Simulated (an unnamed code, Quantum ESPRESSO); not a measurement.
# Cl-GaAs-Cl chair, 1 layer in a field-effect set-up, part 3 of 8

How rigid are the bands of Cl-GaAs-Cl chair, 1 layer under field-effect doping?

Quantum ESPRESSO 7.5; plane-wave DFT, PBE, GBRV ultrasoft pseudopotentials; geometry by the unnamed code with PAW datasets.

So far. Step 3 (Self-consistent run: neutral sheet, no gate): The run needed 18 iterations to bring the estimated error under 1e-07 Ry.

### Step 6. Band structure: neutral sheet, no gate

The density is frozen and the levels are solved along a path.

File g0.bands.in:

```
&control
  prefix = 'g0.bands'
  outdir = './out'
  pseudo_dir = './pseudo'
  calculation = 'bands'
  tefield = .true.
  dipfield = .true.
/
&system
  ibrav = 0
  nat = 4
  ntyp = 3
  ecutwfc = 40
  ecutrho = 200
  occupations = 'smearing'
  smearing = 'fd'
  degauss = 0.004
  edir = 3
  emaxpos = 0.200818
  eopreg = 0.01
  eamp = 0.0
  nbnd = 25
/
&electrons
  conv_thr = 1e-07
  mixing_beta = 0.4
  electron_maxstep = 120
  mixing_mode = 'local-TF'
/
ATOMIC_SPECIES
  Cl  35.4500  cl_pbe_v1.4.uspp.F.UPF
  As  74.9216  as_pbe_v1.uspp.F.UPF
  Ga  69.7230  ga_pbe_v1.4.uspp.F.UPF
CELL_PARAMETERS angstrom
  4.18528621399093 0.00000000000000 0.00000000000000
  -2.09264310699547 3.62456418342494 0.00000000000000
  0.00000000000000 0.00000000000000 27.25333333330000
ATOMIC_POSITIONS crystal
  Cl  0.666666666667 0.333333333333 0.406215306422
  As  0.666666666667 0.333333333333 0.486689393581
  Ga  0.333333333333 0.666666666667 0.513320543030
  Cl  0.333333333333 0.666666666667 0.592673974167
K_POINTS crystal_b
4
  0.0000000000 0.0000000000 0.0000000000 14
  0.5000000000 0.0000000000 0.0000000000 14
  0.3333333333 0.3333333333 0.0000000000 14
  0.0000000000 0.0000000000 0.0000000000 1
```

The run is started by

```sh
$ cp -r out/g0.save out/g0.bands.save
$ cp out/g0.xml out/g0.bands.xml
$ OMP_NUM_THREADS=1 mpirun -n 4 pw.x -nk 4 -in g0.bands.in > g0.bands.out
```

The log of the run:

```text
[banner, memory and clock lines left out]
Program PWSCF v.7.5 starts

          URL

     Presently no symmetry can be used with electric field

     Atomic positions and unit cell read from directory:
     ./out/g0.bands.save/

     G-vector sticks info

     bravais-lattice index     =            0
     lattice parameter (alat)  =       7.9090  a.u.
     unit-cell volume          =    2789.9549 (a.u.)^3
     number of atoms/cell      =            4
     number of atomic types    =            3
     number of electrons       =        38.00
     number of Kohn-Sham states=           25
     kinetic-energy cutoff     =      40.0000  Ry
     charge density cutoff     =     200.0000  Ry
     Exchange-correlation=  SLA  PW   PBX  PBC
                           (   1   4   3   4   0   0   0)

     celldm(1)=   7.909045  celldm(2)=   0.000000  celldm(3)=   0.000000
     celldm(4)=   0.000000  celldm(5)=   0.000000  celldm(6)=   0.000000

     crystal axes: (cart. coord. in units of alat)
               a(1) = (   1.000000   0.000000   0.000000 )
               a(2) = (  -0.500000   0.866025   0.000000 )
               a(3) = (   0.000000   0.000000   6.511701 )

     reciprocal axes: (cart. coord. in units 2 pi/alat)
               b(1) = (  1.000000  0.577350 -0.000000 )
               b(2) = (  0.000000  1.154701  0.000000 )
               b(3) = (  0.000000 -0.000000  0.153570 )

     PseudoPot. # 1 for Cl read from file:
     ./pseudo/cl_pbe_v1.4.uspp.F.UPF
     Pseudo is Ultrasoft + core correction, Zval =  7.0
     Generated by new atomic code, or converted to UPF format
     Using radial grid of  909 points,  6 beta functions with:
                l(1) =   0
                l(2) =   0
                l(3) =   1
                l(4) =   1
                l(5) =   2
                l(6) =   2
     Q(r) pseudized with  8 coefficients,  rinner =    1.300   1.300   1.300
                                                       1.300   1.300

     PseudoPot. # 2 for As read from file:
     ./pseudo/as_pbe_v1.uspp.F.UPF
     Pseudo is Ultrasoft + core correction, Zval =  5.0
     Generated by new atomic code, or converted to UPF format
     Using radial grid of  875 points,  6 beta functions with:
                l(1) =   0
                l(2) =   0
                l(3) =   1
                l(4) =   1
                l(5) =   2
                l(6) =   2
     Q(r) pseudized with  8 coefficients,  rinner =    1.300   1.300   1.300
                                                       1.300   1.300

     PseudoPot. # 3 for Ga read from file:
     ./pseudo/ga_pbe_v1.4.uspp.F.UPF
     Pseudo is Ultrasoft + core correction, Zval = 19.0
     Generated by new atomic code, or converted to UPF format
     Using radial grid of  871 points,  6 beta functions with:
                l(1) =   0
                l(2) =   0
                l(3) =   1
                l(4) =   1
                l(5) =   2
                l(6) =   2
     Q(r) pseudized with  8 coefficients,  rinner =    1.250   1.250   1.250
                                                       1.250   1.250

     atomic species   valence    mass     pseudopotential
     Cl                7.00    35.45000     Cl( 1.00)
     As                5.00    74.92160     As( 1.00)
     Ga               19.00    69.72300     Ga( 1.00)

     No symmetry found

   Cartesian axes

     site n.     atom                  positions (alat units)
         1        Cl     tau(   1) = (   0.5000000   0.2886751   2.6451527  )
         2        As     tau(   2) = (   0.5000000   0.2886751   3.1691759  )
         3        Ga     tau(   3) = (  -0.0000000   0.5773503   3.3425900  )
         4        Cl     tau(   4) = (  -0.0000000   0.5773503   3.8593158  )

     number of k points=    43  Fermi-Dirac smearing, width (Ry)=  0.0040
                       cart. coord. in units 2pi/alat
        k(    1) = (   0.0000000   0.0000000   0.0000000), wk =   0.0465116
        k(    2) = (   0.0357143   0.0206197   0.0000000), wk =   0.0465116
        k(    3) = (   0.0714286   0.0412393   0.0000000), wk =   0.0465116
        k(    4) = (   0.1071429   0.0618590   0.0000000), wk =   0.0465116
        k(    5) = (   0.1428571   0.0824786   0.0000000), wk =   0.0465116
        k(    6) = (   0.1785714   0.1030983   0.0000000), wk =   0.0465116
        k(    7) = (   0.2142857   0.1237179   0.0000000), wk =   0.0465116
        k(    8) = (   0.2500000   0.1443376   0.0000000), wk =   0.0465116
        k(    9) = (   0.2857143   0.1649572   0.0000000), wk =   0.0465116
        k(   10) = (   0.3214286   0.1855769   0.0000000), wk =   0.0465116
        k(   11) = (   0.3571429   0.2061965   0.0000000), wk =   0.0465116
        k(   12) = (   0.3928571   0.2268162   0.0000000), wk =   0.0465116
        k(   13) = (   0.4285714   0.2474358   0.0000000), wk =   0.0465116
        k(   14) = (   0.4642857   0.2680555   0.0000000), wk =   0.0465116
        k(   15) = (   0.5000000   0.2886751   0.0000000), wk =   0.0465116
        k(   16) = (   0.4880952   0.3092948   0.0000000), wk =   0.0465116
        k(   17) = (   0.4761905   0.3299144   0.0000000), wk =   0.0465116
        k(   18) = (   0.4642857   0.3505341   0.0000000), wk =   0.0465116
        k(   19) = (   0.4523810   0.3711537   0.0000000), wk =   0.0465116
        k(   20) = (   0.4404762   0.3917734   0.0000000), wk =   0.0465116
        k(   21) = (   0.4285714   0.4123930   0.0000000), wk =   0.0465116
        k(   22) = (   0.4166667   0.4330127   0.0000000), wk =   0.0465116
        k(   23) = (   0.4047619   0.4536324   0.0000000), wk =   0.0465116
        k(   24) = (   0.3928571   0.4742520   0.0000000), wk =   0.0465116
        k(   25) = (   0.3809524   0.4948717   0.0000000), wk =   0.0465116
        k(   26) = (   0.3690476   0.5154913   0.0000000), wk =   0.0465116
        k(   27) = (   0.3571429   0.5361110   0.0000000), wk =   0.0465116
        k(   28) = (   0.3452381   0.5567306   0.0000000), wk =   0.0465116
        k(   29) = (   0.3333333   0.5773503   0.0000000), wk =   0.0465116
        k(   30) = (   0.3095238   0.5361110   0.0000000), wk =   0.0465116
        k(   31) = (   0.2857143   0.4948717   0.0000000), wk =   0.0465116
        k(   32) = (   0.2619048   0.4536324   0.0000000), wk =   0.0465116
        k(   33) = (   0.2380952   0.4123930   0.0000000), wk =   0.0465116
        k(   34) = (   0.2142857   0.3711537   0.0000000), wk =   0.0465116
        k(   35) = (   0.1904762   0.3299144   0.0000000), wk =   0.0465116
        k(   36) = (   0.1666667   0.2886751   0.0000000), wk =   0.0465116
        k(   37) = (   0.1428571   0.2474358   0.0000000), wk =   0.0465116
[...]
-98.1564 -98.1561 -98.1299 -19.4910 -19.1035 -18.5756 -18.5370 -18.5024
   -18.4967 -17.6848 -14.2975 -10.3991  -8.5562  -7.5630  -7.2140  -6.4351
    -6.1276  -5.9758  -4.9153  -2.0442  -1.2996   0.7432   2.9120   3.3366
     3.8712

          k = 0.4643 0.3505 0.0000 ( 11930 PWs)   bands (ev):

   -98.1563 -98.1561 -98.1299 -19.4904 -19.1033 -18.5754 -18.5371 -18.5024
   -18.4968 -17.6839 -14.2907 -10.3969  -8.5515  -7.5764  -7.2470  -6.4374
    -6.1245  -5.9882  -4.9697  -1.8985  -1.2820   0.7570   2.7913   3.4066
     3.8814

          k = 0.4524 0.3712 0.0000 ( 11958 PWs)   bands (ev):

   -98.1564 -98.1561 -98.1299 -19.4895 -19.1030 -18.5751 -18.5372 -18.5024
   -18.4969 -17.6827 -14.2815 -10.3941  -8.5449  -7.5993  -7.2856  -6.4409
    -6.1215  -6.0024  -5.0351  -1.7189  -1.2487   0.7763   2.6674   3.4510
     3.8962

          k = 0.4405 0.3918 0.0000 ( 11960 PWs)   bands (ev):

   -98.1564 -98.1562 -98.1299 -19.4884 -19.1027 -18.5748 -18.5373 -18.5023
   -18.4970 -17.6813 -14.2703 -10.3912  -8.5368  -7.6354  -7.3227  -6.4459
    -6.1199  -6.0154  -5.1052  -1.5397  -1.1759   0.8018   2.5437   3.4530
     3.9198

          k = 0.4286 0.4124 0.0000 ( 11944 PWs)   bands (ev):

   -98.1563 -98.1561 -98.1299 -19.4871 -19.1023 -18.5744 -18.5374 -18.5023
   -18.4972 -17.6796 -14.2573 -10.3885  -8.5272  -7.6866  -7.3528  -6.4526
    -6.1213  -6.0244  -5.1757  -1.4172  -1.0182   0.8342   2.4233   3.3995
     3.9544

          k = 0.4167 0.4330 0.0000 ( 11944 PWs)   bands (ev):

   -98.1563 -98.1561 -98.1299 -19.4858 -19.1019 -18.5740 -18.5375 -18.5023
   -18.4974 -17.6778 -14.2430 -10.3865  -8.5164  -7.7503  -7.3741  -6.4611
    -6.1262  -6.0277  -5.2432  -1.3570  -0.7807   0.8757   2.3093   3.2949
     3.9887

          k = 0.4048 0.4536 0.0000 ( 11958 PWs)   bands (ev):

   -98.1563 -98.1562 -98.1299 -19.4844 -19.1015 -18.5736 -18.5376 -18.5022
   -18.4975 -17.6759 -14.2281 -10.3856  -8.5047  -7.8209  -7.3880  -6.4711
    -6.1330  -6.0262  -5.3057  -1.3237  -0.5115   0.9308   2.2045   3.1557
     3.9947

          k = 0.3929 0.4743 0.0000 ( 11962 PWs)   bands (ev):

   -98.1564 -98.1562 -98.1299 -19.4830 -19.1011 -18.5733 -18.5377 -18.5022
   -18.4977 -17.6740 -14.2133 -10.3860  -8.4927  -7.8918  -7.3969  -6.4822
    -6.1394  -6.0221  -5.3614  -1.3008  -0.2443   1.0079   2.1115   2.9988
     3.9358

          k = 0.3810 0.4949 0.0000 ( 11960 PWs)   bands (ev):

   -98.1563 -98.1562 -98.1299 -19.4817 -19.1007 -18.5730 -18.5377 -18.5023
   -18.4978 -17.6723 -14.1992 -10.3879  -8.4812  -7.9573  -7.4027  -6.4936
    -6.1439  -6.0175  -5.4090  -1.2834  -0.0071   1.1200   2.0318   2.8384
     3.8070

          k = 0.3690 0.5155 0.0000 ( 11970 PWs)   bands (ev):

   -98.1564 -98.1562 -98.1299 -19.4806 -19.1004 -18.5728 -18.5378 -18.5023
   -18.4978 -17.6708 -14.1867 -10.3910  -8.4709  -8.0125  -7.4067  -6.5041
    -6.1460  -6.0141  -5.4471  -1.2700   0.1745   1.2774   1.9657   2.6893
     3.6399

          k = 0.3571 0.5361 0.0000 ( 11976 PWs)   bands (ev):

   -98.1563 -98.1563 -98.1299 -19.4798 -19.1001 -18.5727 -18.5377 -18.5023
   -18.4979 -17.6696 -14.1766 -10.3946  -8.4630  -8.0539  -7.4094  -6.5127
    -6.1461  -6.0125  -5.4746  -1.2601   0.2898   1.4688   1.9093   2.5715
     3.4658

          k = 0.3452 0.5567 0.0000 ( 11994 PWs)   bands (ev):

   -98.1563 -98.1563 -98.1299 -19.4792 -19.0999 -18.5726 -18.5377 -18.5023
   -18.4979 -17.6688 -14.1700 -10.3978  -8.4583  -8.0790  -7.4111  -6.5184
    -6.1450  -6.0126  -5.4910  -1.2540   0.3478   1.6494   1.8514   2.5128
     3.3162

          k = 0.3333 0.5774 0.0000 ( 12024 PWs)   bands (ev):

   -98.1564 -98.1564 -98.1300 -19.4790 -19.0999 -18.5725 -18.5377 -18.5023
   -18.4979 -17.6685 -14.1676 -10.3992  -8.4569  -8.0872  -7.4118  -6.5204
    -6.1443  -6.0132  -5.4963  -1.2519   0.3642   1.7566   1.7902   2.5103
     3.2472

          k = 0.3095 0.5361 0.0000 ( 11972 PWs)   bands (ev):

   -98.1563 -98.1563 -98.1299 -19.4799 -19.1001 -18.5726 -18.5378 -18.5023
   -18.4979 -17.6698 -14.1786 -10.3902  -8.4596  -8.0583  -7.4084  -6.5115
    -6.1500  -6.0063  -5.4772  -1.2608   0.3153   1.5678   1.8662   2.3841
     3.5554

          k = 0.2857 0.4949 0.0000 ( 11962 PWs)   bands (ev):

   -98.1563 -98.1562 -98.1299 -19.4829 -19.1010 -18.5728 -18.5381 -18.5021
   -18.4979 -17.6741 -14.2140 -10.3553  -8.4602  -7.9844  -7.3954  -6.4838
    -6.1671  -5.9794  -5.4268  -1.2882   0.1899   1.3727   1.8010   2.2350
     3.8952

          k = 0.2619 0.4536 0.0000 ( 11944 PWs)   bands (ev):

   -98.1563 -98.1562 -98.1299 -19.4882 -19.1026 -18.5728 -18.5387 -18.5019
   -18.4978 -17.6818 -14.2748 -10.2862  -8.4512  -7.8818  -7.3688  -6.4368
    -6.1857  -5.9347  -5.3533  -1.3333   0.0049   1.2171   1.5791   2.2854
     3.6550

          k = 0.2381 0.4124 0.0000 ( 11944 PWs)   bands (ev):

   -98.1563 -98.1562 -98.1299 -19.4958 -19.1049 -18.5726 -18.5398 -18.5015
   -18.4978 -17.6930 -14.3578 -10.1832  -8.4272  -7.7633  -7.3260  -6.3709
    -6.1960  -5.8779  -5.2617  -1.3937  -0.2227   1.0335   1.4307   2.4068
     3.3480

          k = 0.2143 0.3712 0.0000 ( 11938 PWs)   bands (ev):

   -98.1563 -98.1562 -98.1299 -19.5057 -19.1079 -18.5721 -18.5414 -18.5010
   -18.4977 -17.7074 -14.4571 -10.0551  -8.3800  -7.6407  -7.2661  -6.2865
    -6.1926  -5.8126  -5.1542  -1.4657  -0.4742   0.7950   1.4267   2.5268
     3.0543

          k = 0.1905 0.3299 0.0000 ( 11930 PWs)   bands (ev):

   -98.1563 -98.1561 -98.1299 -19.5174 -19.1114 -18.5712 -18.5434 -18.5005
   -18.4976 -17.7248 -14.5653  -9.9188  -8.2979  -7.5241  -7.1904  -6.1862
    -6.1718  -5.7408  -5.0321  -1.5459  -0.7386   0.5654   1.4995   2.5757
     2.7976

          k = 0.1667 0.2887 0.0000 ( 11918 PWs)   bands (ev):

   -98.1562 -98.1561 -98.1299 -19.5304 -19.1153 -18.5699 -18.5458 -18.4999
   -18.4975 -17.7441 -14.6752  -9.7940  -8.1697  -7.4202  -7.1032  -6.1363
    -6.0694  -5.6615  -4.8980  -1.6311  -1.0141   0.3775   1.6008   2.4567
     2.5862

          k = 0.1429 0.2474 0.0000 ( 11918 PWs)   bands (ev):

   -98.1562 -98.1560 -98.1299 -19.5441 -19.1193 -18.5682 -18.5485 -18.4993
   -18.4974 -17.7644 -14.7803  -9.6959  -7.9934  -7.3288  -7.0121  -6.0796
    -5.9502  -5.5680  -4.7567  -1.7184  -1.3068   0.2450   1.6769   2.2498
     2.2994

          k = 0.1190 0.2062 0.0000 ( 11888 PWs)   bands (ev):

   -98.1562 -98.1560 -98.1299 -19.5576 -19.1234 -18.5663 -18.5512 -18.4987
   -18.4972 -17.7845 -14.8758  -9.6292  -7.7862  -7.2413  -6.9261  -6.0041
    -5.8420  -5.4446  -4.6159  -1.8057  -1.6266   0.1744   1.5806   1.9488
     2.1569

          k = 0.0952 0.1650 0.0000 ( 11874 PWs)   bands (ev):

   -98.1561 -98.1560 -98.1299 -19.5701 -19.1271 -18.5642 -18.5538 -18.4981
   -18.4971 -17.8032 -14.9579  -9.5895  -7.5884  -7.1394  -6.8527  -5.9133
    -5.7591  -5.2725  -4.4852  -1.9938  -1.8798   0.1653   1.2280   1.7795
     2.1214

          k = 0.0714 0.1237 0.0000 ( 11842 PWs)   bands (ev):

   -98.1560 -98.1559 -98.1299 -19.5808 -19.1302 -18.5623 -18.5561 -18.4976
   -18.4970 -17.8191 -15.0240  -9.5685  -7.4481  -7.0059  -6.7956  -5.8162
    -5.7036  -5.0410  -4.3741  -2.3944  -1.9545   0.2088   0.8707   1.6453
     2.1027

          k = 0.0476 0.0825 0.0000 ( 11808 PWs)   bands (ev):

   -98.1559 -98.1559 -98.1299 -19.5891 -19.1327 -18.5608 -18.5579 -18.4972
   -18.4969 -17.8314 -15.0723  -9.5587  -7.3729  -6.8642  -6.7557  -5.7282
    -5.6692  -4.7494  -4.2902  -2.8286  -2.0119   0.2842   0.6026   1.5361
     2.0676

          k = 0.0238 0.0412 0.0000 ( 11798 PWs)   bands (ev):

   -98.1559 -98.1559 -98.1299 -19.5942 -19.1342 -18.5598 -18.5590 -18.4969
   -18.4968 -17.8391 -15.1016  -9.5549  -7.3384  -6.7615  -6.7325  -5.6666
    -5.6505  -4.4229  -4.2384  -3.2502  -2.0491   0.3572   0.4414   1.4625
     2.0296

          k = 0.0000 0.0000 0.0000 ( 11809 PWs)   bands (ev):

   -98.1559 -98.1559 -98.1299 -19.5960 -19.1347 -18.5594 -18.5594 -18.4968
   -18.4968 -17.8417 -15.1115  -9.5539  -7.3284  -6.7249  -6.7249  -5.6446
    -5.6446  -4.2209  -4.2209  -3.4854  -2.0619   0.3881   0.3881   1.4360
     2.0127

     XML data file, pseudopotentials, collected wavefunctions

[key lines of the parts left out:]
Dipole field         -0.0007 Ry au,
```

Numbers from this step:

* gap by band count: 0.7355 eV

Band numbers count within the set of bands kept for display. Electronic bands along the path, in eV, zero at the highest filled level of the SCF mesh; v1 is the highest filled band, c1 the lowest empty one:

| point | v4 | v3 | v2 | v1 | c1 | c2 | c3 | c4 |
| --- | --- | --- | --- | --- | --- | --- | --- | --- |
| Γ | -1.42 | -1.42 | 0.00 | 0.00 | 0.74 | 2.16 | 4.61 | 4.61 |
| halfway | -1.93 | -1.59 | -1.45 | -0.39 | 2.31 | 2.55 | 5.10 | 6.13 |
| M | -2.21 | -1.91 | -1.74 | -0.64 | 2.05 | 2.91 | 4.95 | 7.32 |
| halfway | -2.24 | -1.91 | -1.81 | -1.02 | 2.86 | 3.44 | 5.10 | 6.53 |
| K | -2.30 | -1.92 | -1.79 | -1.28 | 2.97 | 4.59 | 5.98 | 6.01 |
| halfway | -1.92 | -1.85 | -1.44 | -0.68 | 2.59 | 3.21 | 4.60 | 5.82 |
| Γ | -1.42 | -1.42 | 0.00 | 0.00 | 0.74 | 2.16 | 4.61 | 4.61 |

Along this path the valence top lies at Γ and the conduction bottom at Γ.

(Part 3 of 8 ends here.)

[Logs are printed without paths, hosts, clocks, repeated set-up lines and the standing remarks that a program may print on its own settings, such as how far it seeks lower states.]

[Hosts, paths, dates, database ids (printed as entryN), source tags and the programs' standing remarks are cut or masked in the printed files.]

[Maps of the electrostatic potential energy from the unnamed code leave out the sawtooth potential of an applied field or a dipole correction, so their vacuum need not be flat; planar profiles and work functions include it.]
